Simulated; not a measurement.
## Simulated STM of Pt(110)-(3x1)-Ag surface alloy: cost of one run

Plane-wave DFT, PBE, built-in PAW; Tersoff-Hamann images. The cell holds 15 atoms.

Input file input.yaml:

```yaml
crystal:
  lattice:
    - [3.92, 0.0, 0.0]
    - [0.0, 8.3155757468, 0.0]
    - [0.0, 0.0, 22.9877171645]
  atoms:
    - { symbol: Pt, position: [0.0, 1.7e-09, 0.3697626841] }
    - { symbol: Pt, position: [0.0, 0.3333333317, 0.3697626841] }
    - { symbol: Pt, position: [0.0, 0.6666666667, 0.3697626841] }
[... 6 atom lines left out ...]
    - { symbol: Pt, position: [0.5, 0.1666666667, 0.5560435444] }
    - { symbol: Pt, position: [0.5, 0.5033803578, 0.5591671667] }
    - { symbol: Pt, position: [0.5, 0.8299529755, 0.5591671667] }
    - { symbol: Pt, position: [0.0, 0.0025655022, 0.6100709306] }
    - { symbol: Pt, position: [0.0, 0.3307678311, 0.6100709306] }
    - { symbol: Ag, position: [0.0, 0.6666666667, 0.6278546183] }
kpoints:
  mp_grid: { grid: [16, 8, 1] }
hamiltonian:
  xc: pbe
scf:
  occupations: { method: fermi_dirac, width: 0.05 }
  convergence: { dr2_threshold: 1.0e-09 }
  n_extra_bands: 30
  mixing: { preconditioner: ldos }
efield:
  axis: 3
  dipole_correction: true
  ramp_position: 0.97
  ramp_width: 0.06
output:
  band_densities: [{ e_range: [-0.5, 0] }, { e_range: [0, 0.5] }]
  write_potential: true
  write_density: true
  volumetric_format: npy
```

Started as:

```bash
$ dft run input.yaml --threads 4 --pin off --max-ram 6144MiB --backend cpu --events-out ev --progress --plain --runs-dir out
```

The cutoff in use is 420 eV. For reference, a run of the same kind (15 atoms, 6 k-points, 166 bands and 14,683 plane waves; 15 SCF cycles) took 14 s and 2.3 GiB on the same hardware.

What time and memory should one allow on 4 threads of Intel Xeon Platinum 8559C (Emerald Rapids), shared host?

A cutoff of 420 eV is a sphere of radius 10.5 Å⁻¹, so a cell of 749 Å³ holds about V·G³/6π² = 14,644 plane waves. At two electrons a band, the 271 electrons need 136 bands, and 30 more are carried. Symmetry cuts the 16×8×1 mesh from 128 to 45 points. The run has 45 k-points, 166 bands and 14,683 plane waves. Taking the work of a cycle as k-points × spins × bands × plane waves, that is 7.5 times the reference, or 1.8 min at the reference's 15 cycles. The run needed 14 SCF cycles, which makes it about 1.7 min. One copy of the wavefunctions takes 1.6 GiB at 16 bytes a coefficient, against 0.22 GiB in the reference; grids, projectors and work arrays come on top. Measured: about 1.9 min, with a peak of 4.9 GiB. The estimate holds within 25 %.

[Logs are printed without paths, hosts, clocks, repeated set-up lines and the standing remarks that a program may print on its own settings, such as how far it seeks lower states.]

[Hosts, paths, dates, database ids (printed as entryN), source tags and the programs' standing remarks are cut or masked in the printed files.]
